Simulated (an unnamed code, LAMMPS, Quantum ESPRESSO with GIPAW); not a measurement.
# Si6B8CaO25: from melt to NMR spectrum, part 3 of 4

LAMMPS, the unnamed code and Quantum ESPRESSO with GIPAW; PBE.

So far. Step 3 (Field gradients): The largest coupling is 7.6 MHz, on O19 (bridging B-O-B).

### Step 5. GIPAW: job nmr

Level of this step: DFT, PBE, plane-wave PAW (pslibrary 1.0.0 recipes), scalar-relativistic, GIPAW shieldings (Quantum ESPRESSO with GIPAW).

A weak, long-wave magnetic field induces currents, and the field that they make at each nucleus is its shielding.

Contents of nmr.in:

```
&inputgipaw
  job = 'nmr'
  prefix = 'x'
  tmp_dir = './tmp/'
  restart_mode = 'from_scratch'
  verbosity = 'low'
  q_gipaw = 0.01
  spline_ps = .true.
  conv_threshold = 1.0d-12
  use_nmr_macroscopic_shape = .false.
  pawproj(1) = .true.
  pawproj(2) = .true.
  pawproj(3) = .true.
  pawproj(4) = .true.
/
```

Run with:

```bash
$ mpirun -np 4 gipaw.x -in nmr.in > nmr.out
```

The log of the run:

```text
[banner, memory and clock lines left out]
[a note of our patched build left out]

     Parallelizing q-star over 1 images

     IMPORTANT: XC functional enforced from input :
     Exchange-correlation= PBE
                           (   1   4   3   4   0   0   0)
     Any further DFT definition will be discarded
     Please, verify this is what you really want

     Check: negative core charge=   -0.000004

     negative rho (up, down):  3.217E-04 0.000E+00
[...]
projs nearly linearly dependent: l=0  n1,n2= 1, 2  s=  0.99170024
[...]
alpha_pv=     76.8969 eV

     spline_ps is .false., expect some extrapolation errors

     q-space interpolation up to    60.00 Rydberg

     GIPAW job: nmr
     NMR macroscopic correction: no
[...]
Computing the magnetic susceptibility     isolve=0    ethr=  0.1000E-11
     Starting from scratch
     k-point #    1 of     1      pool #  1

     End of magnetic susceptibility calculation

     f-sum rule (1st term):
          -196.1753          0.0765          0.0461
             0.0792       -196.1957          0.0679
             0.0444          0.0681       -196.1631

     f-sum rule (2nd term):
            -4.4494          0.0012          0.0279
             0.0009         -4.4774          0.0010
             0.0281          0.0008         -4.4642

     f-sum rule (should be  -200.6402):
          -200.6247          0.0778          0.0740
             0.0802       -200.6731          0.0689
             0.0724          0.0689       -200.6274

[... susceptibilities left out ...]
     Contributions to the NMR chemical shifts: -------------------------------

     Macroscopic shape contribution in ppm:                    0.00
             0.0000          0.0000          0.0000
             0.0000          0.0000          0.0000
             0.0000          0.0000          0.0000

     Core contribution in ppm:

     Atom  1  Si  pos: (  0.323608  0.144262  0.106179)  core sigma:         837.79
     Atom  2  Si  pos: (  0.768057  0.720739  0.578108)  core sigma:         837.79
     Atom  3  Si  pos: (  0.701850  0.924719  0.082821)  core sigma:         837.79
     Atom  4  Si  pos: (  0.087728  0.335337  0.882280)  core sigma:         837.79
     Atom  5  Si  pos: (  0.596456  0.549645  0.075256)  core sigma:         837.79
     Atom  6  Si  pos: (  0.428973  0.859895  0.666498)  core sigma:         837.79
     Atom  7  B   pos: (  0.879809  0.074754  0.367677)  core sigma:         165.26
     Atom  8  B   pos: (  0.131348  0.119762  0.581804)  core sigma:         165.26
     Atom  9  B   pos: (  0.534522  0.274769  0.672824)  core sigma:         165.26
     Atom 10  B   pos: (  0.475525  0.344107  0.346402)  core sigma:         165.26
     Atom 11  B   pos: (  0.304302  0.609746  0.904265)  core sigma:         165.26
     Atom 12  B   pos: (  0.135432  0.770881  0.118736)  core sigma:         165.26
     Atom 13  B   pos: (  0.866292  0.820203  0.919448)  core sigma:         165.26
     Atom 14  B   pos: (  0.725899  0.409931  0.898502)  core sigma:         165.26
     Atom 15  Ca  pos: ( -0.049722  0.443585  0.328212)  core sigma:        1265.05
     Atom 16  O   pos: (  0.017376  0.165908  0.452217)  core sigma:         271.07
     Atom 17  O   pos: (  0.515447  0.112526  0.038446)  core sigma:         271.07
     Atom 18  O   pos: (  0.076413  0.656795  0.223642)  core sigma:         271.07
     Atom 19  O   pos: (  0.506104  0.338962  0.515176)  core sigma:         271.07
     Atom 20  O   pos: (  0.561090  0.751011  0.554847)  core sigma:         271.07
[...]
Atom 40  O   pos: (  0.884073  0.369425  0.846790)  core sigma:         271.07

     Bare contribution in ppm:

     Atom  1  Si  pos: (  0.323608  0.144262  0.106179)  bare sigma:         -26.44
[...]
Atom  2  Si  pos: (  0.768057  0.720739  0.578108)  bare sigma:         -25.82
[...]
Atom 16  O   pos: (  0.017376  0.165908  0.452217)  Total sigma:         146.52
[...]
O      16    anisotropy:     67.37    eta:    0.9023
[...]
Atom 17  O   pos: (  0.515447  0.112526  0.038446)  Total sigma:         206.64
[...]
O      17    anisotropy:     69.25    eta:    0.2954
[...]
Atom 18  O   pos: (  0.076413  0.656795  0.223642)  Total sigma:          69.89
[...]
O      18    anisotropy:   -202.51    eta:    0.5017
[...]
Atom 19  O   pos: (  0.506104  0.338962  0.515176)  Total sigma:         159.23
[...]
O      19    anisotropy:   -133.13    eta:    0.8150
[...]
Atom 20  O   pos: (  0.561090  0.751011  0.554847)  Total sigma:         203.69
[...]
O      20    anisotropy:     62.80    eta:    0.1991
[...]
Atom 21  O   pos: (  0.758482  0.468716 -0.029256)  Total sigma:         175.60
[...]
O      21    anisotropy:    -94.90    eta:    0.1519
[...]
Atom 22  O   pos: (  0.338136  0.262835  0.277975)  Total sigma:         171.19
[...]
O      22    anisotropy:    -90.43    eta:    0.7337
[...]
Atom 23  O   pos: (  0.809505  0.736749  0.780672)  Total sigma:         177.62
[...]
O      23    anisotropy:   -112.81    eta:    0.6006
[...]
Atom 24  O   pos: (  0.181847  0.512118  0.830852)  Total sigma:         177.82
[...]
O      24    anisotropy:   -108.36    eta:    0.4486
[...]
Atom 25  O   pos: (  0.504277  0.111701  0.718209)  Total sigma:         167.77
[...]
O      25    anisotropy:   -102.24    eta:    0.2580
[...]
Atom 26  O   pos: (  0.655588  0.733786  0.143671)  Total sigma:         204.99
[...]
O      26    anisotropy:     71.50    eta:    0.1679
[...]
Atom 27  O   pos: (  0.132134  0.206448  0.729153)  Total sigma:         174.96
[...]
O      27    anisotropy:   -116.35    eta:    0.2463
[...]
Atom 28  O   pos: (  0.157633  0.256975  1.057885)  Total sigma:         219.87
[...]
O      28    anisotropy:     83.64    eta:    0.2149
[...]
Atom 29  O   pos: (  0.755315  0.927674  1.002698)  Total sigma:         178.21
[...]
O      29    anisotropy:    -94.19    eta:    0.8502
[...]
Atom 30  O   pos: (  0.859571  0.891943  0.501197)  Total sigma:         167.41
[...]
O      30    anisotropy:   -116.62    eta:    0.3207
[...]
Atom 31  O   pos: (  0.254128  0.892704  0.166630)  Total sigma:         189.95
[...]
O      31    anisotropy:    -72.31    eta:    0.1603
[...]
Atom 32  O   pos: (  0.589030  0.384653  0.797085)  Total sigma:         153.51
[...]
O      32    anisotropy:    -67.81    eta:    0.5088
[...]
Atom 33  O   pos: (  0.371996  0.750101  0.830796)  Total sigma:         184.55
[...]
O      33    anisotropy:   -114.35    eta:    0.3463
[...]
Atom 34  O   pos: (  0.585258  0.433849  0.244847)  Total sigma:         174.41
[...]
O      34    anisotropy:    -93.52    eta:    0.2644
[...]
Atom 35  O   pos: (  0.838759  0.555189  0.495702)  Total sigma:         122.50
[...]
O      35    anisotropy:    209.77    eta:    0.1438
[...]
Atom 36  O   pos: (  0.364858  0.560997  1.061046)  Total sigma:         182.21
[...]
O      36    anisotropy:    -94.11    eta:    0.5391
[...]
Atom 37  O   pos: (  0.790746  0.101612  0.221596)  Total sigma:         189.48
[...]
O      37    anisotropy:   -103.69    eta:    0.1254
[...]
Atom 38  O   pos: (  0.028325  0.784041  1.035497)  Total sigma:         132.98
[...]
O      38    anisotropy:    -96.71    eta:    0.6733
[...]
Atom 39  O   pos: (  0.241758 -0.008202  0.551130)  Total sigma:         160.97
[...]
O      39    anisotropy:   -102.91    eta:    0.5027
[...]
Atom 40  O   pos: (  0.884073  0.369425  0.846790)  Total sigma:         185.62
[...]
O      40    anisotropy:   -107.02    eta:    0.2253
[...]
```

This build of gipaw.x prints that it isn't audited and that its numbers are no references by themselves.

The f-sum rule, a check on cutoff and mesh, is missed by at most 0.033 electrons on its diagonal, or 8.2e-4 an atom. Its off-diagonal terms don't vanish on a single k-point.

### Step 6. NMR parameters atom by atom

A spectrum shows classes of sites and no single atoms, so each atom is labelled by its neighbours.

Shifts follow from reference lines fitted to measured solids with this functional and these files. 29Si: δ = (307.6 − σ) / 1.246, zero at TMS, fitted to 11 measured sites in Al2Si2O5(OH)4, Al2SiO5, BaSiO3, Li2Si2O5, LiAlSi2O6, Mg3Si4O10(OH)2, Na2Si2O5, SiO2 and SrLi2SiO4 and others, with a scatter of 1.4 ppm (standard error over the points kept); 11B: δ = (94.1 − σ) / 0.982, zero at BF3·OEt2, fitted to 4 measured sites in BN, Ca(BH4)2, CaB2Si2O8 and Na2Al2B2O7, with a scatter of 0.19 ppm (standard error over the points kept). Those crystals were relaxed in atoms and cell by the unnamed code on the PAW set used for this model (soft_1). The σ that goes into the lines is σ_iso plus the shape term of a spherical sample, 7.4 ppm here. No line is used for 43Ca: fewer than four measured compounds were at hand. The silicon line rests on four-coordinate oxides alone. NaBH4 (an ordered model of a disordered phase, 8 ppm off the line) was left out of the boron fit. Of the shifts, some of 29Si (fitted from -108.5 to -68 ppm) lie beyond the fitted range, where the error can exceed the scatter.

The shieldings hold no macroscopic shape term. Neighbours count within bond cut-offs, each next neighbour once, also across a shared edge; Qn counts bridges to any network cation, and angles are those at anions between two network cations; modifiers count anions within a fixed reach (Li 2.6, Na and Ca 3.0, Sr 3.2, Ba 3.4, K 3.45 Å to O), and bonds to H stay out of an anion's mean; (×n) marks like atoms. Qn is a tetrahedron with n bridging anions; a number in brackets is a coordination number. C_Q is for 11B, 17O and 43Ca.

```csv
atom,surroundings,further,mean bond (Å),bridge angle (°),σ_iso (ppm),span (ppm),δ_iso (ppm),C_Q (MHz),η_Q
Si1,Q4,"next 2 B, 2 Si",1.630,145,433.8,41.1,-107.3,-,-
Si2,Q3,"next 2 B, 1 Si",1.636,146,433.9,142.5,-107.3,-,-
Si3,Q4,"next 2 B, 2 Si",1.627,142,433.7,31.5,-107.2,-,-
Si4,Q4,"next 3 B, 1 Si",1.627,157,448.6,17.2,-119.1,-,-
Si5,Q4,"next 3 B, 1 Si",1.632,140,427.0,31.5,-101.8,-,-
Si6,Q4,"next 3 B, 1 Si",1.636,139,427.4,43.9,-102.1,-,-
B7,B[3],"next 1 B, 2 Si",1.370,137,76.1,13.7,10.8,2.25,0.13
B8,B[3],"next 1 B, 2 Si",1.379,136,74.0,15.8,12.9,2.53,0.20
B9,B[3],"next 2 B, 1 Si",1.373,148,78.4,12.3,8.4,2.31,0.15
B10,B[3],"next 1 B, 2 Si",1.374,144,77.2,13.2,9.6,2.41,0.06
B11,B[3],next 3 Si,1.376,142,76.9,15.9,9.9,2.34,0.17
B12,B[3],"next 1 B, 1 Si",1.382,135,75.6,60.8,11.3,2.30,0.68
B13,B[3],"next 1 B, 2 Si",1.372,140,76.0,21.6,10.8,2.44,0.27
B14,B[3],"next 1 B, 2 Si",1.376,147,78.7,8.9,8.1,2.22,0.09
Ca15,Ca[5],-,2.488,-,1108,184,-,-6.16,0.84
O16,bridging B-O-B,near 1 Ca,1.409,116,146.5,-,-,-5.57,0.81
O17,bridging Si-O-Si,-,1.629,142,206.6,-,-,-6.10,0.26
O18,non-bridging B-O,near 1 Ca,1.316,-,69.9,-,-,4.56,0.28
O19,bridging B-O-B,-,1.365,160,159.2,-,-,-7.63,0.80
O20,bridging Si-O-Si,-,1.646,131,203.7,-,-,-5.88,0.34
O21,bridging B-O-Si,near 1 Ca,1.531,135,175.6,-,-,-6.06,0.30
O22,bridging B-O-Si,-,1.519,130,171.2,-,-,-6.09,0.74
O23,bridging B-O-Si,-,1.504,153,177.6,-,-,-6.85,0.71
O24,bridging B-O-Si,-,1.507,134,177.8,-,-,-6.37,0.19
O25,bridging B-O-Si,-,1.504,143,167.8,-,-,-6.68,0.40
O26,bridging Si-O-Si,-,1.630,143,205.0,-,-,-6.08,0.22
O27,bridging B-O-Si,-,1.492,164,175.0,-,-,-7.02,0.50
O28,bridging Si-O-Si,-,1.622,163,219.9,-,-,-6.72,0.15
O29,bridging B-O-Si,-,1.500,139,178.2,-,-,-6.47,0.70
O30,bridging B-O-Si,-,1.497,153,167.4,-,-,-6.23,0.46
O31,bridging B-O-Si,-,1.503,145,190.0,-,-,-6.55,0.35
O32,bridging B-O-B,-,1.376,139,153.5,-,-,-6.96,0.38
O33,bridging B-O-Si,-,1.499,152,184.6,-,-,-6.99,0.36
O34,bridging B-O-Si,near 1 Ca,1.508,144,174.4,-,-,-6.59,0.55
O35,non-bridging Si-O,near 1 Ca,1.571,-,122.5,-,-,-3.48,0.17
O36,bridging B-O-Si,-,1.499,139,182.2,-,-,-6.47,0.45
O37,bridging B-O-Si,-,1.510,142,189.5,-,-,-6.28,0.44
O38,bridging B-O-B,-,1.394,126,133.0,-,-,-6.05,0.44
O39,bridging B-O-Si,-,1.505,129,161.0,-,-,-5.99,0.34
O40,bridging B-O-Si,-,1.487,165,185.6,-,-,-7.44,0.42
```

Gathered by surroundings (P_Q = |C_Q| (1 + η²/3)^½):

```
nucleus       surroundings  atoms  scale  mean (ppm)       range (ppm)  mean P_Q (MHz)
   29Si                 Q3      1  δ_iso      -107.3                 -               -
   29Si                 Q4      5  δ_iso      -107.5  -119.1 to -101.8               -
    11B               B[3]      8  δ_iso        10.2       8.1 to 12.9            2.38
    17O   non-bridging B-O      1  σ_iso        69.9                 -            4.62
    17O  non-bridging Si-O      1  σ_iso       122.5                 -            3.49
    17O     bridging B-O-B      4  σ_iso       148.1    133.0 to 159.2            6.98
    17O    bridging B-O-Si     15  σ_iso       177.2    161.0 to 190.0            6.79
    17O   bridging Si-O-Si      4  σ_iso       208.8    203.7 to 219.9            6.26
   43Ca              Ca[5]      1  σ_iso        1108                 -            6.84
```

Simulated spectrum: 29Si MAS at 15 kHz, 23.5 T (198.9 MHz), lines broadened by 4 ppm; rigid lattice, with dipolar and J couplings left out.

δ (ppm), intensity and a bar:
```
     -6.9       0.00 
    -14.8       0.00 
    -22.7       0.00 
    -30.6       0.02 
    -38.5       0.00 
    -46.4       0.00 
    -54.3       0.00 
    -62.3       0.00 
    -70.2       0.00 
    -78.1       0.00 
    -86.0       0.00 
    -93.9       0.01 
   -101.8       0.70 #####################
   -107.1       1.00 ##############################
   -109.7       0.37 ###########
   -117.6       0.24 #######
   -119.0       0.35 ##########
   -125.6       0.01 
   -133.5       0.00 
   -141.4       0.00 
   -149.3       0.00 
   -157.2       0.00 
   -165.1       0.00 
   -173.0       0.00 
   -180.9       0.01 
   -188.9       0.00 
   -196.8       0.00 
   -204.7       0.00 
   -212.6       0.00 
   -220.5       0.00 
   -228.4       0.00 
   -236.3       0.00 
   -244.3       0.00 
   -252.2       0.00 
   -260.1       0.00 
   -268.0       0.00 
   -275.9       0.00 
   -283.2       0.00
```

Well-separated maxima, weaker and overlapping ones left out (ppm: height): -101.8: 0.70, -107.1: 1.00, -119.0: 0.35. Spinning sidebands lie 75 ppm apart.

Simulated spectrum: 11B fast MAS, 16.4 T (224.1 MHz), central transition to second order, lines broadened by 1.2 ppm; rigid lattice, with dipolar and J couplings and satellite transitions left out.

(δ (ppm), intensity): (17.4, 0.00), (16.8, 0.00), (16.2, 0.00), (15.6, 0.00), (15.0, 0.00), (14.4, 0.00), (13.8, 0.01), (13.2, 0.01), (12.6, 0.04), (12.0, 0.11), (11.4, 0.18), (10.8, 0.25), (10.2, 0.37), (9.6, 0.56), (9.0, 0.75), (8.4, 0.90), (7.8, 0.95), (7.2, 1.00), (7.2, 1.00), (6.6, 0.92), (6.0, 0.78), (5.4, 0.65), (4.8, 0.52), (4.2, 0.36), (3.6, 0.19), (3.1, 0.10), (2.5, 0.06), (1.9, 0.03), (1.3, 0.01), (0.7, 0.01), (0.1, 0.00), (-0.5, 0.00), (-1.1, 0.00), (-1.7, 0.00), (-2.3, 0.00), (-2.9, 0.00), (-3.5, 0.00)

Well-separated maxima, weaker and overlapping ones left out (ppm: height): 7.2: 1.00.

(Continued in part 4 of 4.)

[Banner, clock, file and message-heading lines were taken out of the pw.x and gipaw.x logs.]

[Logs are printed without paths, hosts, clocks, repeated set-up lines and the standing remarks that a program may print on its own settings, such as how far it seeks lower states.]

[Hosts, paths, dates, database ids (printed as entryN), source tags and the programs' standing remarks are cut or masked in the printed files.]

[Where a shifted k mesh is named, it is that of the shielding runs; field gradients and relaxations by the unnamed code can have run on the unshifted mesh.]

[This study's Quantum ESPRESSO runs used a patched development version (8.0dev).]
